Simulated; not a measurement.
**The perfect armchair germanene nanoribbon (N = 8, H edges)**

What gap, if any, does the armchair germanene nanoribbon (N = 8, H edges) have, and how does it change under strain?

Method: DFT PBE, plane waves, PAW; relaxation of a wire's period, in the first sound run; inputs show where later runs differ.

## Step 1: The starting structure

The cell holds 20 atoms: 16 Ge and 4 H. Its edges and angles: a = 23.922 Å, b = 7.670 Å, c = 7.080 Å, α = 90.0°, β = 90.0°, γ = 90.0°. Vacuum lies along a and b. The structure's axis is c.

## Step 2: The relaxed wire

Band widths follow the bond lengths, so the wire is relaxed first. The atoms and the third cell vector are free; the box across stays fixed as vacuum. A Fermi-Dirac smearing is set since the result may be a metal. The pressure printed is a third of the stress's trace over the whole box, vacuum included; only the stress along the axis is relaxed.

The input, input.yaml:

```yaml
crystal:
  lattice:
    - [23.922, 0.0, 0.0]
    - [0.0, 7.67, 0.0]
    - [0.0, 0.0, 7.08]
  atoms:
    - { symbol: Ge, position: [0.20097393, 0.543676662, 0.0] }
    - { symbol: Ge, position: [0.371847599, 0.543676662, 0.0] }
    - { symbol: Ge, position: [0.542721268, 0.543676662, 0.0] }
    - { symbol: Ge, position: [0.713594937, 0.543676662, 0.0] }
    - { symbol: Ge, position: [0.20097393, 0.456323338, 0.333333333] }
    - { symbol: Ge, position: [0.371847599, 0.456323338, 0.333333333] }
    - { symbol: Ge, position: [0.542721268, 0.456323338, 0.333333333] }
    - { symbol: Ge, position: [0.713594937, 0.456323338, 0.333333333] }
    - { symbol: H, position: [0.853696864, 0.543676662, 0.393361582] }
    - { symbol: H, position: [0.146308837, 0.456323338, 0.439971751] }
    - { symbol: Ge, position: [0.286410765, 0.543676662, 0.5] }
    - { symbol: Ge, position: [0.457284434, 0.543676662, 0.5] }
    - { symbol: Ge, position: [0.628158102, 0.543676662, 0.5] }
    - { symbol: Ge, position: [0.799031771, 0.543676662, 0.5] }
    - { symbol: Ge, position: [0.286410765, 0.456323338, 0.833333333] }
    - { symbol: Ge, position: [0.457284434, 0.456323338, 0.833333333] }
    - { symbol: Ge, position: [0.628158102, 0.456323338, 0.833333333] }
    - { symbol: Ge, position: [0.799031771, 0.456323338, 0.833333333] }
    - { symbol: H, position: [0.146308837, 0.543676662, 0.893361582] }
    - { symbol: H, position: [0.853696864, 0.456323338, 0.939971751] }
kpoints:
  mp_grid: { grid: [1, 1, 12] }
scf:
  occupations: { method: fermi_dirac, width: 0.05 }
hamiltonian:
  xc: pbe
relax:
  cell: { fix: [a, b, alpha, beta, gamma] }
  max_steps: 45
  f_tol: 0.03
```

Command:

```bash
> dft run input.yaml --threads 4 --pin off --max-ram 16384MiB --backend cpu --events-out ev --progress --plain --runs-dir out
```

Numbers of over 12 decimals in the logs are rounded to 6 here.

Log:

```text
Engine: dft, aarch64-unknown-linux-gnu
Pseudopotentials: kind: paw
Pseudopotential: Ge, paw, valence charge 14, recommended cutoff 420 eV (normal), Ge.paw
Pseudopotential: H, paw, valence charge 1, recommended cutoff 420 eV (normal), H.paw
Functional definition: PBE
  parameter kappa = 0.804
  parameter beta = 0.066725
  exchange = pbe_x(kappa = kappa, mu = beta*pi^2/3)
  correlation = pbe_c(beta = beta)
Crystal: 20 atoms, lattice volume = 1299.051 Å³
Basis set: ecut = 420 eV, 25389 PW (Γ), exchange–correlation on 320×108×96 points (8 copies of the dense FFT grid, shifted against one another)
Bands: 137, of which v1, the nominal top of the filled ones, is band 114 counted from 1 (113 counted from 0)
Symmetry: 4 space group operations
Space group: P2/c (ITA 13), of the structure as read, at distance tolerance 1.1e-4 Å
k-points: 7 of 12
Non-local potential: Ge, projectors of the file, l = 0: 2, l = 1: 2, l = 2: 3, l = 3: 1
Non-local potential: H, projectors of the file, l = 0: 2, l = 1: 1
PAW form: soft (Blöchl's): semilocal exchange-correlation on the pseudo side does not see the compensation charge
PAW one-centre angular grid: Ge, 590 points (default); XC on 64 Gauss nodes
PAW one-centre angular grid: H, 110 points (default); XC on 64 Gauss nodes
Initial density: superposition of atomic densities (neutral atoms: chi_scale 0, normalization atom), corrected by the library's trained network
Initial wavefunctions: pseudopotential atomic-orbital guess
Functional: x = pbe(κ = 0.804, μ = 0.219515), c = pbe(β = 0.066725)
SCF iter   1: F=—  HF=-68773.106749 eV  |F-HF|=—  |Δ(HF+E_count)|=         —  Δρ=1.60e-3  dr2=1.02e-1  ethr=1.77e-3  ⟨swp⟩=6.3  Hψ=3572  notcnv=0  defer=14
preconditioner: auto → LDOS  [metal: Δε(μ)=0.008 eV  Ē_g=7.490 eV  σ=0.050 eV  W_gap=0.04  n_scr=202 (ndim 8)  ℏωp=8.5 eV  f_vac=0.592  D(μ)=1.76/eV (n_scr^D=2)  β→1.0]
SCF iter   2: F=—  HF=-68773.134148 eV  |F-HF|=—  |Δ(HF+E_count)|=   2.74e-2  Δρ=1.12e-3  dr2=5.34e-2  ethr=4.46e-5  ⟨swp⟩=3.0  Hψ=1949  notcnv=0  defer=76
SCF iter   3: F=—  HF=-68773.120491 eV  |F-HF|=—  |Δ(HF+E_count)|=   1.37e-2  Δρ=4.20e-4  dr2=9.37e-3  ethr=2.34e-5  ⟨swp⟩=2.3  Hψ=1768  notcnv=0  defer=76
SCF iter   4: F=—  HF=-68773.118467 eV  |F-HF|=—  |Δ(HF+E_count)|=   2.02e-3  Δρ=9.25e-5  dr2=3.97e-4  ethr=4.11e-6  ⟨swp⟩=2.0  Hψ=1074  notcnv=0  defer=76
SCF iter   5: F=—  HF=-68773.118458 eV  |F-HF|=—  |Δ(HF+E_count)|=   9.55e-6  Δρ=3.05e-5  dr2=4.33e-5  ethr=1.74e-7  ⟨swp⟩=3.0  Hψ=1783  notcnv=0  defer=76
SCF iter   6: F=—  HF=-68773.118437 eV  |F-HF|=—  |Δ(HF+E_count)|=   2.03e-5  Δρ=1.09e-5  dr2=2.86e-6  ethr=1.90e-8  ⟨swp⟩=2.0  Hψ=1123  notcnv=0  defer=76
SCF iter   7: F=—  HF=-68773.118439 eV  |F-HF|=—  |Δ(HF+E_count)|=   1.76e-6  Δρ=3.93e-6  dr2=3.28e-7  ethr=1.25e-9  ⟨swp⟩=2.0  Hψ=1625  notcnv=0  defer=76
SCF iter   8: F=-68773.118439 eV  HF=-68773.118439 eV  |F-HF|=4.09e-8  |Δ(HF+E_count)|=   2.14e-7  Δρ=1.41e-6  dr2=3.15e-8  ethr=4.39e-11  ⟨swp⟩=4.0  Hψ=2818  notcnv=0
SCF 1 converged in 8 iterations: F = -68773.118439 eV  dr2 = 3.15e-8
  greatest PAW one-centre occupation: 0.998 electrons in one spin orbital (limit 2), on the Ge atom at site 17 (counted from 0), in its partial waves of l = 2
relax step   1: F+E_penalty+E_count = -68773.11843937 eV  Δ(F+E_penalty+E_count) = +0.000e0 eV  max|allowed force component| = 1.211e0 eV/Å  Δτ_max = 0.0000 Å  P = -0.402 GPa  Ω = 1299.051 Å³  fix = [a, b, alpha, beta, gamma]  reactions: a -0.596, b +0.304 GPa; alpha -0.104 GPa/rad  (8 SCF iters, dr2 threshold 1.00e-7 eV, accepted)
Crystal: 20 atoms, lattice volume = 1280.715 Å³
Basis set: ecut = 420 eV, 25053 PW (Γ), exchange–correlation on 320×108×96 points (8 copies of the dense FFT grid, shifted against one another)
Initial density: handed on by an earlier stage of this run
Initial wavefunctions: those handed on with the density
iter 1 solved again at ethr=1.78e-4 eV; its pass at ethr=3.10e-3 eV (dr2=4.05e-1 eV) is discarded
SCF iter   1: F=—  HF=-68773.622425 eV  |F-HF|=—  |Δ(HF+E_count)|=         —  Δρ=7.14e-3  dr2=4.10e-1  ethr=1.78e-4  ⟨swp⟩=7.3  Hψ=4926  notcnv=0  defer=5
preconditioner: auto → LDOS  [metal: Δε(μ)=0.034 eV  Ē_g=7.621 eV  σ=0.050 eV  W_gap=0.17  n_scr=194 (ndim 8)  ℏωp=8.6 eV  f_vac=0.592  D(μ)=1.69/eV (n_scr^D=2)  β→1.0]
SCF iter   2: F=—  HF=-68773.589112 eV  |F-HF|=—  |Δ(HF+E_count)|=   3.33e-2  Δρ=1.65e-3  dr2=7.93e-2  ethr=1.78e-4  ⟨swp⟩=3.9  Hψ=1475  notcnv=0  defer=24
SCF iter   3: F=—  HF=-68773.572247 eV  |F-HF|=—  |Δ(HF+E_count)|=   1.69e-2  Δρ=8.88e-4  dr2=2.93e-2  ethr=3.48e-5  ⟨swp⟩=3.1  Hψ=2038  notcnv=0  defer=35
SCF iter   4: F=—  HF=-68773.563805 eV  |F-HF|=—  |Δ(HF+E_count)|=   8.44e-3  Δρ=2.16e-4  dr2=1.20e-3  ethr=1.28e-5  ⟨swp⟩=2.0  Hψ=1160  notcnv=0  defer=36
SCF iter   5: F=—  HF=-68773.563353 eV  |F-HF|=—  |Δ(HF+E_count)|=   4.51e-4  Δρ=5.33e-5  dr2=1.43e-4  ethr=5.27e-7  ⟨swp⟩=2.0  Hψ=1171  notcnv=0  defer=36
SCF iter   6: F=—  HF=-68773.563335 eV  |F-HF|=—  |Δ(HF+E_count)|=   1.85e-5  Δρ=1.82e-5  dr2=6.62e-6  ethr=6.29e-8  ⟨swp⟩=2.0  Hψ=1087  notcnv=0  defer=36
SCF iter   7: F=-68773.563338 eV  HF=-68773.563338 eV  |F-HF|=1.36e-7  |Δ(HF+E_count)|=   2.64e-6  Δρ=6.30e-6  dr2=6.47e-7  ethr=8.77e-10  ⟨swp⟩=4.1  Hψ=2882  notcnv=0
SCF 2 converged in 7 iterations: F = -68773.563338 eV  dr2 = 6.47e-7
  greatest PAW one-centre occupation: 0.998 electrons in one spin orbital (limit 2), on the Ge atom at site 13 (counted from 0), in its partial waves of l = 2
relax step   2: F+E_penalty+E_count = -68773.56333772 eV  Δ(F+E_penalty+E_count) = -4.449e-1 eV  max|allowed force component| = 1.988e-1 eV/Å  Δτ_max = 0.1935 Å  P = +0.070 GPa  Ω = 1280.715 Å³  energy of the carried Pulay correction = +1.581e-3 eV  fix = [a, b, alpha, beta, gamma]  reactions: a -0.097, b +0.212 GPa; alpha +0.021 GPa/rad  (7 SCF iters, dr2 threshold 2.00e-6 eV, accepted)
Crystal: 20 atoms, lattice volume = 1285.940 Å³
Basis set: ecut = 420 eV, 25173 PW (Γ), exchange–correlation on 320×108×96 points (8 copies of the dense FFT grid, shifted against one another)
iter 1 solved again at ethr=2.79e-5 eV; its pass at ethr=3.10e-3 eV (dr2=6.37e-2 eV) is discarded
SCF iter   1: F=—  HF=-68773.631414 eV  |F-HF|=—  |Δ(HF+E_count)|=         —  Δρ=2.78e-3  dr2=6.73e-2  ethr=2.79e-5  ⟨swp⟩=4.3  Hψ=3850  notcnv=0  defer=1
preconditioner: auto → LDOS  [metal: Δε(μ)=0.032 eV  Ē_g=21.241 eV  σ=0.050 eV  W_gap=0.16  n_scr=202 (ndim 8)  ℏωp=15.6 eV  f_vac=0.595  D(μ)=1.70/eV (n_scr^D=2)  β→1.0]
[...]
SCF 3 converged in 6 iterations: F = -68773.617034 eV  dr2 = 1.56e-6
relax step   3: F+E_penalty+E_count = -68773.61703438 eV  Δ(F+E_penalty+E_count) = -5.370e-2 eV  max|allowed force component| = 1.203e-1 eV/Å  Δτ_max = 0.1116 Å  P = +0.065 GPa  Ω = 1285.940 Å³  energy of the carried Pulay correction = +1.128e-3 eV  fix = [a, b, alpha, beta, gamma]  reactions: a -0.062, b +0.265 GPa; alpha +0.024 GPa/rad  (6 SCF iters, dr2 threshold 2.00e-6 eV, accepted)
[...]
relax step   4: F+E_penalty+E_count = -68773.63283794 eV  Δ(F+E_penalty+E_count) = -1.580e-2 eV  max|allowed force component| = 4.303e-2 eV/Å  Δτ_max = 0.0983 Å  P = +0.087 GPa  Ω = 1286.170 Å³  energy of the carried Pulay correction = +1.108e-3 eV  fix = [a, b, alpha, beta, gamma]  reactions: a -0.009, b +0.291 GPa; alpha -0.003 GPa/rad  (7 SCF iters, dr2 threshold 9.05e-7 eV, accepted)
[...]
relax step   5: F+E_penalty+E_count = -68773.63437051 eV  Δ(F+E_penalty+E_count) = -1.533e-3 eV  max|allowed force component| = 1.189e-2 eV/Å  Δτ_max = 0.0278 Å  P = +0.096 GPa  Ω = 1285.876 Å³  energy of the carried Pulay correction = +1.134e-3 eV  fix = [a, b, alpha, beta, gamma]  reactions: a +0.021, b +0.301 GPa; alpha -0.003 GPa/rad  (6 SCF iters, dr2 threshold 1.16e-7 eV, accepted)
Initial wavefunctions: pseudopotential atomic-orbital guess (no wavefunctions were taken with the density)
iter 1 solved again at ethr=2.18e-7 eV; its pass at ethr=3.10e-3 eV (dr2=4.98e-4 eV) is discarded
SCF iter   1: F=—  HF=-68773.633410 eV  |F-HF|=—  |Δ(HF+E_count)|=         —  Δρ=8.55e-6  dr2=2.26e-7  ethr=2.18e-7  ⟨swp⟩=5.0  Hψ=6040  notcnv=0  defer=2
eigensolver tolerance schedule: the retry pair's looser diagonalisation over-reported the residual by 2204.50 of it (diagonalisation noise at 0.18 of the residual, at the tolerance the schedule requests for it); recorded, not acted on — ethr = c·dr2/N_el stays at c = 1.0e-1
preconditioner: auto → LDOS  [metal: Δε(μ)=0.032 eV  Ē_g=21.255 eV  σ=0.050 eV  W_gap=0.16  n_scr=202 (ndim 8)  ℏωp=15.6 eV  f_vac=0.595  D(μ)=1.70/eV (n_scr^D=2)  β→1.0]
SCF iter   2: F=—  HF=-68773.633310 eV  |F-HF|=—  |Δ(HF+E_count)|=   1.01e-4  Δρ=2.69e-6  dr2=2.63e-7  ethr=9.90e-11  ⟨swp⟩=3.0  Hψ=2541  notcnv=0  defer=2
SCF iter   3: F=—  HF=-68773.633310 eV  |F-HF|=—  |Δ(HF+E_count)|=   4.93e-8  Δρ=1.31e-6  dr2=9.74e-8  ethr=9.90e-11  ⟨swp⟩=2.0  Hψ=1736  notcnv=0  defer=2
SCF iter   4: F=—  HF=-68773.633309 eV  |F-HF|=—  |Δ(HF+E_count)|=   1.59e-8  Δρ=4.44e-7  dr2=6.11e-9  ethr=4.27e-11  ⟨swp⟩=2.0  Hψ=1084  notcnv=0  defer=2
SCF iter   5: F=—  HF=-68773.633309 eV  |F-HF|=—  |Δ(HF+E_count)|=   1.56e-9  Δρ=1.28e-7  dr2=1.06e-9  ethr=2.68e-12  ⟨swp⟩=2.0  Hψ=1728  notcnv=0  defer=2
SCF iter   6: F=-68773.633309 eV  HF=-68773.633309 eV  |F-HF|=5.82e-11  |Δ(HF+E_count)|=  1.02e-10  Δρ=3.80e-8  dr2=2.42e-11  ethr=1.00e-12  ⟨swp⟩=3.0  Hψ=3039  notcnv=0
SCF 6 converged in 6 iterations: F = -68773.633309 eV  dr2 = 2.42e-11
relax step   6: F+E_penalty+E_count = -68773.63330950 eV  Δ(F+E_penalty+E_count) = +1.061e-3 eV  max|allowed force component| = 1.197e-2 eV/Å  Δτ_max = 0.0000 Å  P = +0.095 GPa  Ω = 1285.876 Å³  fix = [a, b, alpha, beta, gamma]  reactions: a +0.020, b +0.301 GPa; alpha -0.003 GPa/rad  stress off target by 3.52e-2 GPa on what of the cell is left free  SCF on the basis re-selected at this cell (its energy is not comparable with the rows above)  (6 SCF iters)
basis re-selected at this cell: Δ(F+E_penalty+E_count) = +1.061e-3 eV, ΔP = -0.001 GPa vs the last step (what re-selecting the basis moved, of the pressure what is left beyond the Pulay correction that the steps carried, after the strain that the cell walked since its last selection, with what the two solves' SCF thresholds leave and, on support functions, any second-order correction that the steps lacked; it is no m [...]
SCF converged after 6 iterations
Free energy (F): -68773.633309 eV
Harris-Foulkes:  -68773.633309 eV  (|F-HF|=5.82e-11)
Internal energy: -68773.620814 eV  (E = F + TS)
E sigma→0 (E₀):  -68773.627062 eV
Entropy (-TS):   -0.012496 eV (-0.625 meV/atom)
Fermi energy:    -0.791955 eV
--- Per-component energies (eV) ---
  E_band       = -4411.425342
  E_kinetic    = 1813.608908
  E_local      = -100274.621929  (includes V_loc(G=0)·N_el)
  E_nonlocal   = 6684.424597
  E_hartree    = 46698.924151
  E_xc         = -1230.061756
  E_vxc        = -1058.123689  (∫ρ·V_xc dr)
  E_paw        = -32300.579592  (= ΣΔE_a)
  E_vpaw       = -4974.561863  (= ΣTr[D̂ρ^β])
  E_aug_tail   = 0.000180  (compensation charges beyond the density's cutoff)
  E_ewald      = 9834.684626
  E_smearing   = -0.012496  (= −TS)
  E_closure    = -0.000000  (closes the sum)
  Σ components = -68773.633309   (vs F -68773.633309, Δ=0.00e0)
--- Forces (eV/Å), atoms counted from 1 ---
  atom   1  Ge     0.00855154    -0.01052046     0.00643114
  atom   2  Ge    -0.00374852     0.00950495     0.00178984
  atom   3  Ge    -0.00039661     0.01061700     0.00306688
  atom   4  Ge    -0.00185886     0.00816365    -0.01144685
  atom   5  Ge     0.00855154     0.01052046    -0.00643114
  atom   6  Ge    -0.00374852    -0.00950495    -0.00178984
  atom   7  Ge    -0.00039661    -0.01061700    -0.00306688
  atom   8  Ge    -0.00185886    -0.00816365     0.01144685
  atom   9  H      0.01197050    -0.00483310     0.00852314
  atom  10  H     -0.01197050     0.00483310    -0.00852314
  atom  11  Ge     0.00185886     0.00816365    -0.01144685
  atom  12  Ge     0.00039661     0.01061700     0.00306688
  atom  13  Ge     0.00374852     0.00950495     0.00178984
  atom  14  Ge    -0.00855154    -0.01052046     0.00643114
  atom  15  Ge     0.00185886    -0.00816365     0.01144685
  atom  16  Ge     0.00039661    -0.01061700    -0.00306688
  atom  17  Ge     0.00374852    -0.00950495    -0.00178984
  atom  18  Ge    -0.00855154     0.01052046    -0.00643114
  atom  19  H     -0.01197050    -0.00483310     0.00852314
  atom  20  H      0.01197050     0.00483310    -0.00852314
  max |Σ_I F_I| component: 2.60e-18 eV/Å
--- Stress (GPa, compression-positive) ---
        0.020303      -0.000000      -0.000000
       -0.000000       0.300939       0.003229
       -0.000000       0.003229      -0.035187
  P = ⅓ Tr σ = 0.0954 GPa (0.954 kbar)
--- Relaxed structure (5 steps of the walk, 5 accepted, 1 SCFs on fresh bases) ---
  F+E_penalty+E_count = -68773.63330950 eV   max|allowed force component| = 1.197e-2 eV/Å   (the final SCF, on the basis selected at the relaxed cell)
  cell:  # Å, volume = 1285.8760 Å³
    - [23.922, 0.0, 0.0]
    - [0.0, 7.67, 0]
    - [0.0, 0, 7.008196]
  atoms:
    - { symbol: Ge, position: [0.207435, 0.547148, 0.0059297] }
    - { symbol: Ge, position: [0.373356, 0.542196, -0.000533755] }
    - { symbol: Ge, position: [0.541996, 0.544671, 0.000358418] }
    - { symbol: Ge, position: [0.710847, 0.544947, 1.3458210484824786e-5] }
    - { symbol: Ge, position: [0.207435, 0.452852, 0.327404] }
    - { symbol: Ge, position: [0.373356, 0.457804, 0.333867] }
    - { symbol: Ge, position: [0.541996, 0.455329, 0.332975] }
    - { symbol: Ge, position: [0.710847, 0.455053, 0.333320] }
    - { symbol: H, position: [0.847322, 0.497715, 0.396907] }
    - { symbol: H, position: [0.152678, 0.502285, 0.436426] }
    - { symbol: Ge, position: [0.289153, 0.544947, 0.500013] }
    - { symbol: Ge, position: [0.458004, 0.544671, 0.500358] }
    - { symbol: Ge, position: [0.626644, 0.542196, 0.499466] }
    - { symbol: Ge, position: [0.792565, 0.547148, 0.505930] }
    - { symbol: Ge, position: [0.289153, 0.455053, 0.833320] }
    - { symbol: Ge, position: [0.458004, 0.455329, 0.832975] }
    - { symbol: Ge, position: [0.626644, 0.457804, 0.833867] }
    - { symbol: Ge, position: [0.792565, 0.452852, 0.827404] }
    - { symbol: H, position: [0.152678, 0.497715, 0.896907] }
    - { symbol: H, position: [0.847322, 0.502285, 0.936426] }
```

Elapsed: 2.3 min, on 4 threads of Arm Neoverse V1, shared host; peak memory 3.9 GiB.

Relaxation path:

```
step  energy less that of the first step (eV)  largest force component (eV/Å)  pressure (GPa)  volume (Å³)
   1                                   0.0000                          1.2106           -0.40      1299.05
   2                                  -0.4449                          0.1988            0.07      1280.72
   3                                  -0.4986                          0.1203            0.07      1285.94
   4                                  -0.5144                          0.0430            0.09      1286.17
   5                                  -0.5159                          0.0119            0.10      1285.88
  6*                                  -0.5149                          0.0120            0.10      1285.88
```

Relaxation steps marked * repeat the geometry before them on a plane-wave basis chosen anew for their cell, so energy and pressure can jump there.

The run keeps the 4 symmetry operations that it works with, so distortions that break them were not tested.

```
cell as run  before  after  change
      c (Å)   7.080  7.008  -1.0 %
```

The atoms that moved most (Å, along periodic axes as changes of fractional coordinates times the final cell, across vacuum about the mean position):

```
atom      dx      dy      dz  length
 H10   0.152   0.353  -0.025   0.385
 H19   0.152  -0.353   0.025   0.385
 H20  -0.152   0.353  -0.025   0.385
  H9  -0.152  -0.353   0.025   0.385
 Ge1   0.155   0.027   0.042   0.162
 Ge5   0.155  -0.027  -0.042   0.162
Ge18  -0.155  -0.027  -0.042   0.162
Ge14  -0.155   0.027   0.042   0.162
```

The relaxed structure:

```cif
data_structure
_symmetry_space_group_name_H-M 'P 1'
_symmetry_Int_Tables_number 1
_cell_length_a 23.9220
_cell_length_b 7.6700
_cell_length_c 7.0082
_cell_angle_alpha 90.000
_cell_angle_beta 90.000
_cell_angle_gamma 90.000
_cell_volume 1285.88
loop_
_atom_site_label
_atom_site_type_symbol
_atom_site_fract_x
_atom_site_fract_y
_atom_site_fract_z
_atom_site_occupancy
Ge1 Ge 0.20744 0.54715 0.00593 1
Ge2 Ge 0.37336 0.54220 0.99947 1
Ge3 Ge 0.54200 0.54467 0.00036 1
Ge4 Ge 0.71085 0.54495 0.00001 1
Ge5 Ge 0.20744 0.45285 0.32740 1
Ge6 Ge 0.37336 0.45780 0.33387 1
Ge7 Ge 0.54200 0.45533 0.33297 1
Ge8 Ge 0.71085 0.45505 0.33332 1
H9 H 0.84732 0.49771 0.39691 1
H10 H 0.15268 0.50229 0.43643 1
Ge11 Ge 0.28915 0.54495 0.50001 1
Ge12 Ge 0.45800 0.54467 0.50036 1
Ge13 Ge 0.62664 0.54220 0.49947 1
Ge14 Ge 0.79256 0.54715 0.50593 1
Ge15 Ge 0.28915 0.45505 0.83332 1
Ge16 Ge 0.45800 0.45533 0.83297 1
Ge17 Ge 0.62664 0.45780 0.83387 1
Ge18 Ge 0.79256 0.45285 0.82740 1
H19 H 0.15268 0.49771 0.89691 1
H20 H 0.84732 0.50229 0.93643 1
```

This step gave:

```
energy at zero smearing    : -68773.6271 eV
cell length along the wire : 7.008 Å
```

The cell's length comes to 7.008 Å with spin left out.

[end of part 1 of 3]

[Logs are printed without paths, hosts, clocks, repeated set-up lines and the standing remarks that a program may print on its own settings, such as how far it seeks lower states.]

[Hosts, paths, dates, database ids (printed as entryN), source tags and the programs' standing remarks are cut or masked in the printed files.]
